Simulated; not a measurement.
# Scatterers in a linear Sr-Cd chain, part 3 of 3

Which defect blocks the current most, and in which spin?

DFT PBE, plane waves, PAW; relaxation of a chain's period (the session's first sound run).

So far, absolute moment (μB): step 4 (relaxation of the scattering region, 13 atoms) 0.140.

## 5. Transmission between the leads

This step: DFT PBE, plane waves, PAW; transmission of a junction in a chain.

The cell is now read as a scatterer between two semi-infinite leads, named by two sites one period apart. The scattering states in its self-consistent potential are matched to the leads' states at each energy. One point across is taken, as for a wire in vacuum.

The input, input.yaml:

```yaml
crystal:
  lattice:
    - [7.5, 0.0, 0.0]
    - [0.0, 7.5, 0.0]
    - [0.0, 0.0, 44.2465748164]
  atoms:
    - { symbol: Sr, position: [0.5, 0.5, 0.0] }
    - { symbol: Cd, position: [0.5, 0.5, 0.083333333] }
    - { symbol: Sr, position: [0.5, 0.5, 0.166666667] }
    - { symbol: Cd, position: [0.5, 0.5, 0.25] }
    - { symbol: Sr, position: [0.5, 0.5, 0.333333333] }
    - { symbol: Cd, position: [0.5, 0.5, 0.416666667] }
    - { symbol: Sr, position: [0.5, 0.5, 0.5] }
    - { symbol: Cd, position: [0.5, 0.5, 0.583333333] }
    - { symbol: Sr, position: [0.5, 0.5, 0.666666667] }
    - { symbol: Cd, position: [0.5, 0.5, 0.75] }
    - { symbol: Sr, position: [0.5, 0.5, 0.833333333] }
    - { symbol: Cd, position: [0.5, 0.5, 0.916666667] }
    - { symbol: O, position: [0.5, 0.7628660496, 0.5] }
kpoints:
  mp_grid: { grid: [1, 1, 3] }
scf:
  occupations: { method: fermi_dirac, width: 0.05 }
hamiltonian:
  xc: pbe
output:
  transmission:
    e_range: [-2, 2]
    de: 0.035
    kmesh: [1, 1]
    reduced_basis: true
    leads: [[10, 0]]
  dos: { projected: true, e_range: [-4, 3] }
  write_potential: true
  write_density: true
  volumetric_format: npy
```

Command:

```
$ dft run input.yaml --threads 4 --pin off --max-ram 8192MiB --backend cpu --events-out ev --progress --plain --runs-dir out
```

Numbers of over 12 decimals in the logs are rounded to 6 here.

The program printed:

```text
[...]
Crystal: 13 atoms, lattice volume = 2488.870 Å³
Basis set: ecut = 420 eV, 48651 PW (Γ)
Bands: 112, of which v1, the nominal top of the filled ones, is band 93 counted from 1 (92 counted from 0)
Symmetry: 4 space group operations
[...]
k-points: 2 of 3
[...]
SCF iter   1: F=—  HF=-71349.324894 eV  |F-HF|=—  |Δ(HF+E_count)|=         —  Δρ=5.28e-3  dr2=1.96e0  ethr=1.77e-3  ⟨swp⟩=15.5  Hψ=1417  notcnv=0
[...]
SCF iter  17: F=-71349.099622 eV  HF=-71349.099622 eV  |F-HF|=1.21e-8  |Δ(HF+E_count)|=   5.18e-9  Δρ=9.22e-7  dr2=2.10e-8  ethr=5.38e-11  ⟨swp⟩=12.5  Hψ=1097  notcnv=0
SCF 1 converged in 17 iterations: F = -71349.099622 eV  dr2 = 2.10e-8
[...]
transmission: 56 of 336 steps passed
transmission: 112 of 336 steps passed
[...]
transmission: 336 of 336 steps passed
WARN: The output density's exchange-correlation potential varies sharply where the density is thin. Do not read a vacuum level from v_tot or v_xc, or from such a field of the output density. On a cell that repeats whose density bears no net charge and no dipole along the vacuum's axis use v_es (v_loc + v_h of the components); under efield.dipole_correction with no amplitude use v_es + v_field, which holds any externa [...]
Second SCF, for the conductance: iteration 1, dr2 4.447e-2 eV
Second SCF, for the conductance: iteration 2, dr2 5.779e1 eV
Second SCF, for the conductance: iteration 3, dr2 3.379e-2 eV
Second SCF, for the conductance: iteration 4, dr2 2.503e-2 eV
Second SCF, for the conductance: iteration 5, dr2 5.568e-3 eV
Second SCF, for the conductance: iteration 6, dr2 1.815e-2 eV
Second SCF, for the conductance: iteration 7, dr2 3.911e-3 eV
Second SCF, for the conductance: iteration 8, dr2 1.147e-2 eV
Second SCF, for the conductance: iteration 9, dr2 1.490e-2 eV
Second SCF, for the conductance: iteration 10, dr2 2.548e-4 eV
Second SCF, for the conductance: iteration 11, dr2 1.870e-4 eV
Second SCF, for the conductance: iteration 12, dr2 4.321e-5 eV
Second SCF, for the conductance: iteration 13, dr2 3.098e-6 eV
Second SCF, for the conductance: iteration 14, dr2 2.919e-7 eV
Second SCF, for the conductance: iteration 15, dr2 5.673e-9 eV
transmission: 56 of 336 steps passed
transmission: 112 of 336 steps passed
[...]
transmission: 336 of 336 steps passed
SCF converged after 17 iterations
Free energy (F): -71349.099622 eV
[...]
Internal energy: -71349.065056 eV  (E = F + TS)
E sigma→0 (E₀):  -71349.082339 eV
Entropy (-TS):   -0.034566 eV (-2.659 meV/atom)
Fermi energy:    -0.541612 eV
[...]
--- Band table (eV) ---
  k-point 0: bands = [... 89 lower, -1.0908, -1.0430, -0.9620, -0.7040, -0.3571, -0.2941, -0.1921, -0.1437, ... 15 higher]
  k-point 1: bands = [... 89 lower, -1.1014, -1.0177, -0.9620, -0.7042, -0.3738, -0.2711, -0.2078, -0.1354, ... 15 higher]
--- Transmission ---
  basis      : 497 plane waves across, 56 finite elements along
  points     : 1, standing for a mesh of 1 x 1
  filling    : by the input's occupations and mesh, since a second SCF (15 iterations) under fermi_dirac of width 0.025852 eV on a mesh of 1 x 1 x 4 was given up (it leaves the leads farther from neutral, as where the junction pins its level). The conductance of leads with a gap can be off by orders of magnitude
[...]
crystal 0  : Cd1Sr1, at the sites [10, 0], period 7.3744 Å, over 40.56 Å; its Hamiltonian steps by up to 16.5 meV
[...]
filled         : 122.3 meV over the level at which it is neutral
    channels       : 0.000000e0 a spin
[...]
slowest decay  : 0.0955 /Å at (0.0000, 0.0000)
  junction   : crystal 0 to crystal 0, 1.84 to 38.72 Å
    transmission   : 0.000000e0 a spin
    error estimate : 0.000000e0 a spin from the reduction of the transverse basis, at the most 5.823761e-4 at 1.885000 eV
    conductance    : 1.0782e10 S/m² at 300 K (1.0652e10 on every other energy)
    error estimate : 1.2 % from the energy spacing and 0.0 % from band edges of the leads and from resonances (wavevectors taken as independent; lower de), 0.1 % from the reduction of the transverse basis, 102.1 % from the steps of its leads' Hamiltonians or their offsets (lay more layers), 97.1 % from the distance to neutral
    resistance     : 7.1909e1 Ω µm² beyond half of each lead's own
```

Elapsed: 2.6 min, on 4 threads of Intel Xeon Platinum 8375C at 2.90GHz (Ice Lake), shared host; peak memory 3.5 GiB.

This step gave:

```
energy at zero smearing                                         : -71349.0823 eV
transmission at the energy nearest the Fermi level, one spin    : 0
step of the lead's Hamiltonian                                  : 16.5 meV
slowest decay in the lead at the energy nearest the Fermi level : 0.0955 Å⁻¹
conductance of the junction                                     : 7.83e-5 G₀
```

Transmission, one spin against energy, zero at the Fermi level:

| energy (eV) | transmission, one spin |
| --- | --- |
| -2.000 | 0 |
| -1.895 | 0 |
| -1.790 | 0 |
| -1.685 | 0 |
| -1.615 | 0 |
| -1.510 | 0.00708 |
| -1.405 | 0.0147 |
| -1.300 | 0.0217 |
| -1.195 | 0.0287 |
| -1.090 | 0.0357 |
| -0.985 | 0.0421 |
| -0.915 | 0.0452 |
| -0.810 | 0.0450 |
| -0.705 | 0.0325 |
| -0.600 | 0.00195 |
| -0.495 | 0.996 |
| -0.390 | 0 |
| -0.285 | 0 |
| -0.215 | 0 |
| -0.110 | 0 |
| -0.005 | 0 |
| 0.100 | 0 |
| 0.205 | 0 |
| 0.275 | 0.345 |
| 0.310 | 0.279 |
| 0.415 | 0.0642 |
| 0.485 | 0 |
| 0.590 | 0.0201 |
| 0.625 | 0.560 |
| 0.695 | 0.0133 |
| 0.800 | 0.00116 |
| 0.905 | 0 |
| 1.010 | 1.9e-5 |
| 1.115 | 0 |
| 1.185 | 0 |
| 1.290 | 0 |
| 1.395 | 0.00193 |
| 1.500 | 0.00593 |
| 1.605 | 0.00803 |
| 1.710 | 0.00947 |
| 1.815 | 0.0152 |
| 1.885 | 0.627 |

Open channels of the lead, one spin against energy, zero at the Fermi level:

energy (eV), open channels of the lead, one spin and a bar:
```
   -1.615       0.00 
   -1.405       1.00 ###############
   -1.195       1.00 ###############
   -0.985       1.00 ###############
   -0.810       1.00 ###############
   -0.600       1.00 ###############
   -0.390       0.00 
   -0.215       0.00 
   -0.005       0.00 
    0.205       0.00 
    0.415       1.00 ###############
    0.590       2.00 ##############################
    0.800       2.00 ##############################
    1.010       1.00 ###############
    1.185       0.00 
    1.395       2.00 ##############################
    1.605       2.00 ##############################
    1.815       2.00 ##############################
```

Projected DOS an atom over height of the atomic layer and energy from the Fermi level. Layers: Sr Cd Sr Cd Sr Cd SrO Cd Sr Cd Sr Cd (hydrogen named only where alone); broadened by a Gaussian of 0.15 eV, since few k-points sample the long cell.

Ten even steps from '_' (0.00 states/eV) to '@' (4.66 states/eV), each cell a mean:
```
________________________
________________________
________________________
________________________
____________..__________
____________::__________
____________++__________
..__..______@@______..__
::__::__::__++__::__::__
..__..__::______::__..__
::__..__--______--__..__
::__--__::______::__--__
::__::______________::__
________________________
________________________
________________________
________________________
________________________
__________::__::________
__..__..__%%__%%__..__..
__##__**__==__==__**__##
..**..##__________##..**
```
Columns: height of the atomic layer (Å) from 0 to 40.6; rows upwards: energy from the Fermi level (eV) from -3.98 to 1.47.

The conductance is 7.8e-5 G₀, with 0 channels a spin open in the lead. The lead's Hamiltonian steps by 16.5 meV, which the program lets pass, though it counts in the error estimate. The largest term of the program's error estimate is 102 %.

## 6. Relaxation of the scattering region, 12 atoms

This step: DFT PBE, plane waves, PAW; relaxation of a junction in a chain, ends held.

System of this step: linear Sr-Cd chain, one Sr replaced by Mg. The cell holds 12 atoms: 5 Sr, 6 Cd and 1 Mg. Its edges and angles: a = 7.500 Å, b = 7.500 Å, c = 43.275 Å, α = 90.0°, β = 90.0°, γ = 90.0°. Vacuum lies along a and b. The structure's axis is c.

0 atom at the defect is free to relax, while 12 are held, a defect atom among them, so that the ends still repeat as a lead.

The input, input.yaml:

```yaml
crystal:
  lattice:
    - [7.5, 0.0, 0.0]
    - [0.0, 7.5, 0.0]
    - [0.0, 0.0, 43.2745748164]
  atoms:
    - { symbol: Sr, position: [0.5, 0.5, 0.0] }
    - { symbol: Cd, position: [0.5, 0.5, 0.085205102] }
    - { symbol: Sr, position: [0.5, 0.5, 0.170410204] }
    - { symbol: Cd, position: [0.5, 0.5, 0.255615306] }
    - { symbol: Sr, position: [0.5, 0.5, 0.340820409] }
    - { symbol: Cd, position: [0.5, 0.5, 0.426025511] }
    - { symbol: Mg, position: [0.5, 0.5, 0.5] }
    - { symbol: Cd, position: [0.5, 0.5, 0.573974489] }
    - { symbol: Sr, position: [0.5, 0.5, 0.659179591] }
    - { symbol: Cd, position: [0.5, 0.5, 0.744384694] }
    - { symbol: Sr, position: [0.5, 0.5, 0.829589796] }
    - { symbol: Cd, position: [0.5, 0.5, 0.914794898] }
kpoints:
  mp_grid: { grid: [1, 1, 2] }
scf:
  occupations: { method: fermi_dirac, width: 0.05 }
hamiltonian:
  xc: pbe
relax:
  constraints: [{ sites: [0, 1, 2, 3, 4, 5, 6, 7, 8, 9, 10, 11] }]
  f_tol: 0.03
  max_steps: 40
```

The program printed:

```text
Error: invalid value for `relax.constraints`: every degree of freedom is frozen — there is nothing to relax (a `cell:` block would make this a fixed-fractional-coordinate cell relaxation)
```

Wall time 0.06 s (4 threads); peak memory 0.12 GiB.

The program refused the input before any cycle.

The program's message: “Error: invalid value for `relax.constraints`: every degree of freedom is frozen — there is nothing to relax (a `cell:` block would make this a fixed-fractional-coordinate cell relaxation)”

## 7. The same system on other settings: crystal.symmetry = {"detect": false}

This step: DFT PBE, plane waves, PAW; transmission of a junction in a chain; changed: crystal.symmetry = {"detect": false}.

System of this step: linear Sr-Cd chain, O placed at the side, top site. The cell holds 13 atoms: 6 Sr, 6 Cd and 1 O. Cell: a = 7.500 Å, b = 7.500 Å, c = 44.247 Å, α = 90.0°, β = 90.0°, γ = 90.0°. Regions: held atoms, 12 atoms (6 Sr and 6 Cd); free atoms, 1 atom (1 O). Vacuum lies along a and b. The structure's axis is c.

The atoms of the transmission run (O placed at the side, top site) are kept and the input is varied, to see whether the result depends on it.

The input, input.yaml:

```yaml
crystal:
  lattice:
    - [7.5, 0.0, 0.0]
    - [0.0, 7.5, 0.0]
    - [0.0, 0.0, 44.2465748164]
  atoms:
    - { symbol: Sr, position: [0.5, 0.5, 0.0] }
    - { symbol: Cd, position: [0.5, 0.5, 0.083333333] }
    - { symbol: Sr, position: [0.5, 0.5, 0.166666667] }
    - { symbol: Cd, position: [0.5, 0.5, 0.25] }
    - { symbol: Sr, position: [0.5, 0.5, 0.333333333] }
    - { symbol: Cd, position: [0.5, 0.5, 0.416666667] }
    - { symbol: Sr, position: [0.5, 0.5, 0.5] }
    - { symbol: Cd, position: [0.5, 0.5, 0.583333333] }
    - { symbol: Sr, position: [0.5, 0.5, 0.666666667] }
    - { symbol: Cd, position: [0.5, 0.5, 0.75] }
    - { symbol: Sr, position: [0.5, 0.5, 0.833333333] }
    - { symbol: Cd, position: [0.5, 0.5, 0.916666667] }
    - { symbol: O, position: [0.5, 0.7628660496, 0.5] }
  symmetry: { detect: false }
kpoints:
  mp_grid: { grid: [1, 1, 3] }
scf:
  occupations: { method: fermi_dirac, width: 0.05 }
hamiltonian:
  xc: pbe
output:
  transmission:
    e_range: [-2, 2]
    de: 0.035
    kmesh: [1, 1]
    reduced_basis: true
    leads: [[10, 0]]
  dos: { projected: true, e_range: [-4, 3] }
  write_potential: true
  write_density: true
  volumetric_format: npy
```

The program printed:

```text
[...]
Crystal: 13 atoms, lattice volume = 2488.870 Å³
Basis set: ecut = 420 eV, 48651 PW (Γ)
Bands: 112, of which v1, the nominal top of the filled ones, is band 93 counted from 1 (92 counted from 0)
Symmetry: 1 space group operations
k-points: 2 of 3 (time reversal used)
[...]
SCF iter   1: F=—  HF=-71349.324885 eV  |F-HF|=—  |Δ(HF+E_count)|=         —  Δρ=5.28e-3  dr2=1.96e0  ethr=1.77e-3  ⟨swp⟩=15.5  Hψ=1417  notcnv=0
[...]
SCF iter  17: F=-71349.099622 eV  HF=-71349.099622 eV  |F-HF|=1.27e-8  |Δ(HF+E_count)|=   5.03e-9  Δρ=9.23e-7  dr2=2.15e-8  ethr=5.38e-11  ⟨swp⟩=12.0  Hψ=1105  notcnv=0
SCF 1 converged in 17 iterations: F = -71349.099622 eV  dr2 = 2.15e-8
[...]
transmission: 56 of 336 steps passed
transmission: 112 of 336 steps passed
[...]
transmission: 336 of 336 steps passed
[...]
Second SCF, for the conductance: iteration 1, dr2 4.464e-2 eV
Second SCF, for the conductance: iteration 2, dr2 5.785e1 eV
Second SCF, for the conductance: iteration 3, dr2 3.369e-2 eV
Second SCF, for the conductance: iteration 4, dr2 2.464e-2 eV
Second SCF, for the conductance: iteration 5, dr2 5.694e-3 eV
Second SCF, for the conductance: iteration 6, dr2 2.884e-3 eV
Second SCF, for the conductance: iteration 7, dr2 6.652e-3 eV
Second SCF, for the conductance: iteration 8, dr2 3.016e-3 eV
Second SCF, for the conductance: iteration 9, dr2 4.832e-3 eV
Second SCF, for the conductance: iteration 10, dr2 4.401e-5 eV
Second SCF, for the conductance: iteration 11, dr2 5.818e-5 eV
Second SCF, for the conductance: iteration 12, dr2 1.677e-6 eV
Second SCF, for the conductance: iteration 13, dr2 1.695e-7 eV
Second SCF, for the conductance: iteration 14, dr2 1.562e-8 eV
transmission: 56 of 336 steps passed
transmission: 112 of 336 steps passed
[...]
transmission: 336 of 336 steps passed
SCF converged after 17 iterations
Free energy (F): -71349.099622 eV
[...]
Internal energy: -71349.065056 eV  (E = F + TS)
E sigma→0 (E₀):  -71349.082339 eV
Entropy (-TS):   -0.034566 eV (-2.659 meV/atom)
Fermi energy:    -0.541612 eV
[...]
--- Band table (eV) ---
  k-point 0: bands = [... 89 lower, -1.0908, -1.0430, -0.9620, -0.7040, -0.3571, -0.2941, -0.1921, -0.1437, ... 15 higher]
  k-point 1: bands = [... 89 lower, -1.1014, -1.0177, -0.9620, -0.7042, -0.3738, -0.2711, -0.2078, -0.1354, ... 15 higher]
--- Transmission ---
  basis      : 497 plane waves across, 56 finite elements along
  points     : 1, standing for a mesh of 1 x 1
[...]
filled         : 122.3 meV over the level at which it is neutral
    channels       : 0.000000e0 a spin
[...]
slowest decay  : 0.0955 /Å at (0.0000, 0.0000)
  junction   : crystal 0 to crystal 0, 1.84 to 38.72 Å
    transmission   : 0.000000e0 a spin
[...]
conductance    : 1.0781e10 S/m² at 300 K (1.0652e10 on every other energy)
[...]
resistance     : 7.1911e1 Ω µm² beyond half of each lead's own
```

Wall time 2.5 min (4 threads); peak memory 3.5 GiB; 9.3 min of CPU time.

Table of transmission, one spin by energy, zero at the Fermi level:

| energy (eV) | transmission, one spin |
| --- | --- |
| -2.00 | 0 |
| -1.90 | 0 |
| -1.79 | 0 |
| -1.69 | 0 |
| -1.58 | 1.0e-3 |
| -1.48 | 0.00975 |
| -1.37 | 0.0170 |
| -1.23 | 0.0263 |
| -1.12 | 0.0334 |
| -1.02 | 0.0401 |
| -0.92 | 0.0452 |
| -0.81 | 0.0450 |
| -0.70 | 0.0325 |
| -0.60 | 0.00195 |
| -0.49 | 0.996 |
| -0.39 | 0 |
| -0.28 | 0 |
| -0.18 | 0 |
| -0.07 | 0 |
| -0.01 | 0 |
| 0.07 | 0 |
| 0.17 | 0 |
| 0.28 | 0.345 |
| 0.38 | 0.130 |
| 0.48 | 0 |
| 0.59 | 0.0201 |
| 0.62 | 0.560 |
| 0.69 | 0.0133 |
| 0.80 | 0.00116 |
| 0.91 | 0 |
| 1.01 | 1.9e-5 |
| 1.11 | 0 |
| 1.22 | 0 |
| 1.36 | 0 |
| 1.47 | 0.00488 |
| 1.57 | 0.00746 |
| 1.68 | 0.00897 |
| 1.78 | 0.0116 |
| 1.89 | 0.627 |
| 1.99 | 0 |

Table of open channels of the lead, one spin by energy, zero at the Fermi level:

energy (eV), open channels of the lead, one spin and a bar:
```
   -1.615       0.00 
   -1.405       1.00 ###############
   -1.195       1.00 ###############
   -0.985       1.00 ###############
   -0.810       1.00 ###############
   -0.600       1.00 ###############
   -0.390       0.00 
   -0.215       0.00 
   -0.005       0.00 
    0.205       0.00 
    0.415       1.00 ###############
    0.590       2.00 ##############################
    0.800       2.00 ##############################
    1.010       1.00 ###############
    1.185       0.00 
    1.395       2.00 ##############################
    1.605       2.00 ##############################
    1.815       2.00 ##############################
```

It took 2.5 min against 2.6 min for the run it varies, and the conductance is 7.8e-5 G₀ against 7.8e-5 G₀.

The step of the lead's Hamiltonian and slowest decay in the lead at the energy nearest the Fermi level stay within 0.2 % plus 0.001 of the run it varies.

## 8. Summary of results

- conductance of the perfect wire: 8.7e-6 G₀
- conductance, O placed at the side, top site: 7.8e-5 G₀ (one error term of 102 %, so a rough value at best)

What this shows: Summed over the computed window, 5 % of the lead's open channels pass the defect; the conductance at 300 K is 7.8e-5 G₀. The undoped leads have a gap, so the conductance at their level is exponentially small; the transmission in the bands is what a gate or doping would reach. Transport is coherent and elastic here: the atoms are frozen, so scattering by vibrations plays no part. In 1 junction run the lead taken from the cell conducts 3.5e-4 G₀ against 8.7e-6 G₀ for the perfect chain's own run, a sign of another magnetic state or a shifted level there. Adsorbates are named by the site where they were placed; the distances after each relaxation show where they ended. No search over magnetic orders was made; another may lie lower. The box is narrow for bonds this long, so the chain feels its sideways images. One term of the program's error estimate for a conductance, of a junction or of the perfect wire, reaches 102 % in this session. The second SCF at the leads' temperature was given up in a run, so its level rests on the typed smearing.

[Logs are printed without paths, hosts, clocks, repeated set-up lines and the standing remarks that a program may print on its own settings, such as how far it seeks lower states.]

[Hosts, paths, dates, database ids (printed as entryN), source tags and the programs' standing remarks are cut or masked in the printed files.]
